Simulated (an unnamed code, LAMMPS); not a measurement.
# A frame of liquid Al2O3 from 3000 K, run at 400 K (125 atoms) in motion, part 3 of 3

How do the atoms of a frame of liquid Al2O3 from 3000 K, run at 400 K (125 atoms) move, and what local order do they keep?

unnamed code; Kohn-Sham DFT, RPBE, PAW (set soft_2), plane waves.

The cell: 50 Al and 75 O. The network of bonds at the start is that of the classical potential that made the cell. The cell was made at 3000 K but the dynamics is set to 400 K: the trajectory isn't one at 3000 K. The Brillouin zone is sampled at Γ only, in a cell whose shortest periodic width is 12 Å.

So far, density (g/cm³): step 5 (distances and neighbours late in the run) 2.78.

## 6. Single point at the last frame

The last frame is solved once more, with the analyses that the dynamics left out.

The input, input.yaml:

```yaml
crystal:
  lattice:
    - [11.5042, 0.0, 0.0]
    - [0.0, 11.5042, 0.0]
    - [0.0, 0.0, 11.5042]
  atoms:
    - { symbol: Al, position: [0.65161, 0.66196, 0.24383] }
    - { symbol: Al, position: [0.32032, 0.15378, 0.06736] }
    - { symbol: Al, position: [0.60769, 0.15607, 0.1209] }
    - { symbol: Al, position: [0.36897, 0.3132, 0.85402] }
    - { symbol: Al, position: [0.32227, 0.04183, 0.33862] }
    - { symbol: Al, position: [0.59105, 0.89853, 0.69174] }
    - { symbol: Al, position: [0.13214, 0.45523, 0.93363] }
    - { symbol: Al, position: [0.50569, 0.19753, 0.45004] }
    - { symbol: Al, position: [0.26379, 0.73553, 0.38058] }
    - { symbol: Al, position: [0.10963, 0.5459, 0.44581] }
    - { symbol: Al, position: [0.66784, 0.165, 0.67097] }
    - { symbol: Al, position: [0.99173, 0.99951, 0.40186] }
    - { symbol: Al, position: [0.72714, 0.0402, 0.90712] }
    - { symbol: Al, position: [0.72093, 0.92377, 0.13077] }
    - { symbol: Al, position: [0.83161, 0.80881, 0.72419] }
    - { symbol: Al, position: [0.76347, 0.29242, 0.49601] }
    - { symbol: Al, position: [0.41785, 0.54775, 0.83517] }
    - { symbol: Al, position: [0.38798, 0.66414, 0.08801] }
    - { symbol: Al, position: [0.04554, 0.40432, 0.21121] }
    - { symbol: Al, position: [0.1642, 0.03726, 0.93129] }
    - { symbol: Al, position: [0.46802, 0.39148, 0.08465] }
    - { symbol: Al, position: [0.45454, 0.96778, 0.98542] }
    - { symbol: Al, position: [0.59504, 0.79117, 0.90882] }
    - { symbol: Al, position: [0.2597, 0.33647, 0.38506] }
    - { symbol: Al, position: [0.15943, 0.60434, 0.1714] }
    - { symbol: Al, position: [0.03254, 0.96473, 0.70668] }
    - { symbol: Al, position: [0.14855, 0.66136, 0.7041] }
    - { symbol: Al, position: [0.95517, 0.19376, 0.54808] }
    - { symbol: Al, position: [0.99371, 0.43164, 0.62385] }
    - { symbol: Al, position: [0.77558, 0.13533, 0.32017] }
    - { symbol: Al, position: [0.58385, 0.93094, 0.33082] }
    - { symbol: Al, position: [0.55452, 0.42751, 0.62866] }
    [... 87 atom lines left out ...]
    - { symbol: O, position: [0.88015, 0.21456, 0.41101] }
    - { symbol: O, position: [0.91426, 0.45588, 0.74781] }
    - { symbol: O, position: [0.83258, 0.66433, 0.78437] }
    - { symbol: O, position: [0.2513, 0.69079, 0.02218] }
    - { symbol: O, position: [0.66731, 0.55668, 0.11406] }
    - { symbol: O, position: [0.81345, 0.65956, 0.23758] }
kpoints:
  mp_grid: { grid: [1, 1, 1] }
hamiltonian:
  xc: rpbe
scf:
  occupations: { method: fermi_dirac, width: 0.259 }
output:
  forces: true
  stress: true
  populations: true
  dos:
    method: { smearing: { sigma: 0.15 } }
    de: 0.1
    projected: { site_lists: { Al: [Al], O: [O] } }
  eigenvalues: true
  write_density: true
  write_potential: true
  volumetric_format: npy
```

Started as:

```console
> dft run input.yaml --threads 4 --pin off --max-ram 8192MiB --backend cpu --events-out ev --progress --plain --runs-dir out
```

Numbers of over 12 decimals in the logs are rounded to 6 here.

The program printed:

```text
[...]
Crystal: 125 atoms, lattice volume = 1522.542 Å³
Basis set: ecut = 420 eV, 29711 PW (Γ), exchange–correlation on 160×160×160 points (8 copies of the dense FFT grid, shifted against one another)
Bands: 452, of which v1, the nominal top of the filled ones, is band 300 counted from 1 (299 counted from 0)
Symmetry: 1 space group operations
[...]
k-points: 1
[...]
SCF iter   1: F=—  HF=-69853.365450 eV  |F-HF|=—  |Δ(HF+E_count)|=         —  Δρ=5.23e-3  dr2=5.53e-1  ethr=1.77e-3  ⟨swp⟩=6.0  Hψ=1957  notcnv=0  defer=33
[...]
SCF iter  10: F=-69853.286944 eV  HF=-69853.286944 eV  |F-HF|=3.69e-8  |Δ(HF+E_count)|=   4.32e-7  Δρ=2.03e-6  dr2=5.88e-8  ethr=1.67e-11  ⟨swp⟩=20.0  Hψ=3584  notcnv=0
SCF 1 converged in 10 iterations: F = -69853.286944 eV  dr2 = 5.88e-8
[...]
SCF converged after 10 iterations
Free energy (F): -69853.286944 eV
[...]
Internal energy: -69853.115370 eV  (E = F + TS)
E sigma→0 (E₀):  -69853.201157 eV
Entropy (-TS):   -0.171574 eV (-1.373 meV/atom)
Fermi energy:    6.171665 eV
[...]
--- Forces (eV/Å), atoms counted from 1 ---
  atom   1  Al     1.45168734     0.70739575    -3.12299497
  atom   2  Al     0.39142084    -2.40192647     2.15129598
  atom   3  Al     0.61867994    -1.69890944     1.32610946
  atom   4  Al    -2.11317112     1.71277384    -0.22931873
  atom   5  Al    -0.03016082     0.30297769     0.25158434
  atom   6  Al    -1.34650601     2.26592850    -0.34765226
  atom   7  Al     2.28694571    -0.46292964    -3.15046956
  atom   8  Al     0.89580968     0.63420513    -1.07491949
  atom   9  Al     1.23036093     1.38710613    -1.23582228
  atom  10  Al    -0.45599315     0.02009267     0.67464763
  atom  11  Al     0.78522941     0.43402308    -0.61896847
  atom  12  Al    -1.14642443     1.35481827     0.49260944
  atom  13  Al     0.20383376    -1.32272803     0.50262083
  atom  14  Al    -0.15673940    -0.68889583    -0.01319297
[...]
atom 124  O     -0.04700693     0.64369143     0.58532744
  atom 125  O      0.48548569     0.92619070     0.26465043
  max |Σ_I F_I| component: 1.89e-4 eV/Å
--- Stress (GPa, compression-positive) ---
        1.517019      -0.196795       0.301704
       -0.196784      -1.176459      -0.557250
        0.301698      -0.557264      -2.543558
  P = ⅓ Tr σ = -0.7343 GPa (-7.343 kbar)
--- Band table (eV) ---
[...]
--- Löwdin populations: 125 sites ---
  site symbol       q [e]
     0     Al      1.6969
     1     Al      1.6579
     2     Al      1.6254
[...]
124      O      6.8102
  spilling = 0.008648 (of n_electrons = 600.000000)
```

Wall time 32 s (4 threads of Arm Neoverse V1, shared host); peak memory 2.1 GiB; 2.1 min of CPU time.

Read from the output:

* free energy: -69853.2869 eV
* free energy per atom: -558.8263 eV/atom
* SCF cycles: 10
* pressure: -0.7343 GPa
* r.m.s. force component: 0.9991 eV/Å
* longest force: 3.928 eV/Å
* Fermi energy: 6.172 eV
* spacing of highest filled and lowest empty level: 2.078 eV
* levels partly filled by over 2 per cent: 1
* spilling of the projection: 0.008648

Neighbours are counted within 2.49 Å (O-Al), the cutoffs taken from the dynamics.

Length of the force by element and coordination:

| element | coordination | atoms | mean length of the force (eV/Å) | spread | least | most |
| --- | --- | --- | --- | --- | --- | --- |
| Al | all | 50 | 1.70 | 0.823 | 0.232 | 3.92 |
| Al | 3 | 1 | 1.88 | 0 | 1.88 | 1.88 |
| Al | 4 | 27 | 1.77 | 0.894 | 0.395 | 3.92 |
| Al | 5 | 20 | 1.64 | 0.753 | 0.232 | 3.25 |
| Al | 6 | 2 | 1.19 | 0.323 | 0.866 | 1.51 |
| O | all | 75 | 1.46 | 0.707 | 0.414 | 3.93 |
| O | 2 | 10 | 1.46 | 0.615 | 0.6 | 2.59 |
| O | 3 | 57 | 1.47 | 0.736 | 0.414 | 3.93 |
| O | 4 | 8 | 1.37 | 0.588 | 0.610 | 2.34 |

Löwdin charges by element and coordination (they lack the spilled electrons, 0.042 e an atom on average):

| element | coordination | atoms | mean charge (e) | spread | least | most |
| --- | --- | --- | --- | --- | --- | --- |
| Al | all | 50 | 1.36 | 0.0294 | 1.30 | 1.44 |
| Al | 3 | 1 | 1.44 | 0 | 1.44 | 1.44 |
| Al | 4 | 27 | 1.37 | 0.0246 | 1.30 | 1.42 |
| Al | 5 | 20 | 1.34 | 0.0205 | 1.30 | 1.38 |
| Al | 6 | 2 | 1.33 | 0.0164 | 1.31 | 1.34 |
| O | all | 75 | -0.836 | 0.0191 | -0.880 | -0.783 |
| O | 2 | 10 | -0.860 | 0.0106 | -0.880 | -0.844 |
| O | 3 | 57 | -0.835 | 0.0156 | -0.868 | -0.800 |
| O | 4 | 8 | -0.818 | 0.0222 | -0.86 | -0.783 |

Density of states as counts of states in windows of 1 eV (from the Fermi level), total and the larger projections:

| from (eV) | to (eV) | total | O p | Al p | Al s | O s |
| --- | --- | --- | --- | --- | --- | --- |
| -18 | -17 | 12.4 | 0.1 | 1.6 | 0.4 | 10.3 |
| -17 | -16 | 0.6 | 0.0 | 0.1 | 0.0 | 0.5 |
| -16 | -9 | 0.0 | 0.0 | 0.0 | 0.0 | 0.0 |
| -9 | -8 | 24.6 | 18.2 | 1.7 | 4.2 | 0.4 |
| -8 | -7 | 43.7 | 33.0 | 3.8 | 5.7 | 1.0 |
| -7 | -6 | 61.0 | 47.9 | 8.0 | 3.4 | 1.3 |
| -6 | -5 | 74.0 | 61.7 | 8.6 | 1.8 | 1.2 |
| -5 | -4 | 83.0 | 73.8 | 6.2 | 1.0 | 1.0 |
| -4 | -3 | 82.0 | 76.3 | 3.4 | 0.5 | 0.7 |
| -3 | -2 | 68.0 | 64.6 | 1.8 | 0.2 | 0.5 |
| -2 | -1 | 13.5 | 12.9 | 0.3 | 0.0 | 0.1 |
| -1 | 0 | 0.0 | 0.0 | 0.0 | 0.0 | 0.0 |
| 0 | 1 | 1.8 | 0.1 | 0.1 | 1.1 | 0.4 |
| 1 | 2 | 0.2 | 0.0 | 0.0 | 0.1 | 0.0 |
| 2 | 3 | 11.6 | 2.2 | 3.9 | 3.3 | 1.7 |
| 3 | 4 | 19.2 | 3.4 | 7.7 | 4.8 | 2.3 |
| 4 | 5 | 29.5 | 4.5 | 13.6 | 6.2 | 3.1 |

Between -22 and -18 eV lie 137 more states.

The levels nearest the highest filled one (over half full), pooled over k-points and spins:

| level less the highest filled one (eV) | occupation |
| --- | --- |
| -0.674 | 2.00 |
| -0.556 | 2.00 |
| -0.547 | 2.00 |
| -0.315 | 1.99 |
| -0.0537 | 1.98 |
| 0 | 1.98 |
| 2.08 | 0.059 |
| 3.48 | 0 |
| 3.54 | 0 |
| 3.66 | 0 |
| 3.84 | 0 |
| 4.04 | 0 |

Electrostatic potential energy in the ac plane at fractional y = 0.030, with atoms of Al and O within 0.2 Å of it. With pseudopotentials it is smooth inside the atoms' cores, unlike the true potential.

Values in eV, 13 rows by 16 columns, each cell a mean:
```
  7  -4  -6  -8 -19 -28  -2  -8   1   7  -2  -7  -6 -10 -11   8
  8   0  -7  -6   3   3   8   6   8   8  -2  -8 -10   4  10  10
  4  -7  -2   7   9  10  10  10  10   9   6   2   4   8  10   8
 -9  -4   6  10  10   9   9   9   8   7   5  -1   8  10   9   1
 -4   3   9   9  -5   3   7   8   8   7  -6 -29   2   9   9   4
-29   4  10   4 -27  -8   7   9  10   9   8   3   4   7   9 -10
-10   7  10  10   7   7   8   9  10  10   8   4   2   6   7  -2
 -9   2   9   7  -2  -5   1 -16  -4   8   8   7  -3 -22  -1  -9
 -8  -6   9   4  -9  -5  -7 -17  -5   4   3   6   2  -5   4  -3
  6   0  10   8   0  -4   3   9   8   2 -30 -11   7   8   9   9
 10   9   9  10   9   9   9   9  10   8  -3   3   7   9  10  10
  9   9  10   9   8   7   6 -13   5   6  -6   2   6   9   9   9
  8   7   2   4   5   2   1  -7   3   0 -30  -9   7  -2  -6   8
```
Columns run along a (11.5 Å; values clipped at the 3rd and 97th percentile), rows up along c (11.5 Å). Atoms in or near the plane, at fractional coordinates: Al at (0.32, 0.34), Al at (0.73, 0.91), Al at (0.16, 0.93), O at (0.28, 0.58), O at (0.31, 0.95), O at (0.01, 0.56), O at (0.66, 0.25), O at (0.65, 0.04), O at (0.47, 0.38).

Valence density in the ac plane at fractional y = 0.030, with atoms of Al and O within 0.2 Å of it. It is the smooth field of the valence electrons, not physical close to the nuclei.

Ten steps, logarithmic in the rise over the least value, from '0' (0.0 e/Å³) to '9' (6.6 e/Å³), each cell a mean:
```
11122124689853221123555334688742
01121114689853212222232113466531
01232213456532112332221112222210
12455421122110012333221111111110
24676421000000001222111111011111
24566420000000000111122210001111
23444210000000000011245531000111
22221112232210000012478863100012
54321124676421001112479863100124
88521136998531111111356642101247
99631136897521100000123321101358
87520013454311110000011112211246
44210001122112232110001134443234
22210000111234676421011246775321
23432101111246898531111257986421
46653111111136897532333245764322
57874211211123454335676433332113
35653111222111111236998631110002
12321111222111111135898531000000
00110001111112332123454321000000
00000000011124665322333211000000
00001111111135776335676421111100
00112221223234564347998522345421
11122223456543333236897533588642
```
Columns run along a (11.5 Å), rows up along c (11.5 Å). Atoms in or near the plane, at fractional coordinates: Al at (0.32, 0.34), Al at (0.73, 0.91), Al at (0.16, 0.93), O at (0.28, 0.58), O at (0.31, 0.95), O at (0.01, 0.56), O at (0.66, 0.25), O at (0.65, 0.04), O at (0.47, 0.38).

Mean Löwdin charges: Al +1.36, O -0.84 e (they miss 0.86 % of the electrons, so they add up to more than the cell's charge). The largest share in the top eV of filled states is O p (97 % of the projected weight), and in the lowest eV of empty states Al s (61 % of the projected weight).

The surroundings of Al24, whose charge lies farthest from its element's mean, nearest first, numbered as they follow in the input and with coordinates relative to it.

| atom | x | y | z | distance (Å) | bonds | Löwdin charge (e) | Fx | Fy | Fz (eV/Å) |
| --- | --- | --- | --- | --- | --- | --- | --- | --- | --- |
| Al24 | 0.00 | 0.00 | 0.00 | 0.00 | 3 | 1.44 | 0.79 | -1.66 | 0.34 |
| O101 | -0.31 | 1.32 | 0.92 | 1.64 | 2 | -0.87 | -0.70 | 1.67 | 0.70 |
| O94 | -1.14 | -0.29 | -1.28 | 1.74 | 3 | -0.85 | -0.46 | -0.07 | -0.36 |
| O52 | 0.86 | -1.44 | 0.84 | 1.87 | 4 | -0.80 | 0.30 | 0.11 | -0.67 |
| O71 | 0.20 | -2.32 | -1.83 | 2.96 | 3 | -0.84 | 0.71 | -0.63 | -0.02 |
| O116 | 2.74 | 0.64 | 1.06 | 3.01 | 3 | -0.83 | -0.02 | -1.60 | 1.03 |
| Al10 | -1.73 | 2.41 | 0.70 | 3.05 | 5 | 1.32 | -0.46 | 0.02 | 0.67 |
| O80 | -1.92 | 2.25 | -1.06 | 3.14 | 3 | -0.85 | 0.27 | -0.18 | -0.26 |
| O87 | 2.71 | 0.40 | -1.68 | 3.22 | 2 | -0.86 | -0.99 | -0.90 | -1.58 |
| Al19 | -2.46 | 0.78 | -2.00 | 3.27 | 5 | 1.38 | -0.53 | -0.11 | -0.21 |
| Al35 | -1.67 | -1.89 | -2.15 | 3.31 | 5 | 1.35 | 1.09 | 0.35 | 0.39 |
| Al8 | 2.83 | -1.60 | 0.75 | 3.33 | 5 | 1.31 | 0.90 | 0.63 | -1.07 |
| O95 | -2.07 | -0.67 | 2.55 | 3.35 | 3 | -0.81 | -0.99 | -0.19 | 1.02 |

The column of bonds counts only the pairs O-Al within 2.49 Å; other neighbours, such as metal atoms beside each other in a compound, aren't counted, and periodic images can show an atom twice.

## 7. What came out

| Property | Result |
| --- | --- |
| mean temperature, second half | 893.7 K |
| temperature swing, second half | 154.6 K |
| free energy per atom | -558.8263 eV/atom |
| pressure | -0.7343 GPa |
| r.m.s. force component | 0.9991 eV/Å |
| spacing of highest filled and lowest empty level | 2.078 eV |
| wall time of the 3 DFT runs | 54 min |

What this shows: Over the second half of 210 fs the temperature averages 894 K, falling from about 1090 to 694 K (means over the first and last quarter of that half). The mean temperature of 894 K lies well off the 400 K of the input, so the thermostat hasn't yet brought the run to equilibrium. The count of bonds goes from 212 in the first frame to 223 in the last, by one set of cutoffs: 16 pairs passed out of them and 27 came within. The run spans 0.21 ps, too short for its means to be equilibrium values. Counting bonds as in the table, 54 % of Al atoms have 4 and 76 % of O atoms have 3 bonded neighbours. 13 % of the oxygens bridge two formers (Al) and 0 % are non-bridging; 76 % join three; 11 % join four.

The highest filled and lowest empty levels lie 2.08 eV apart (at Γ alone), but 1 level is partly filled, by over 2 %, under the smearing.

What to keep in mind: The network of bonds at the start is that of the classical potential that made the cell; in DFT 16 of its 212 bonded pairs passed out of the cutoffs and 27 came within them. The stress is far from hydrostatic: its diagonal is 1.5, -1.2, -2.5 GPa, compression counted positive. The pressure of a single frame lacks the kinetic term, about 1.0 GPa here.

[Logs are printed without paths, hosts, clocks, repeated set-up lines and the standing remarks that a program may print on its own settings, such as how far it seeks lower states.]

[Hosts, paths, dates, database ids (printed as entryN), source tags and the programs' standing remarks are cut or masked in the printed files.]
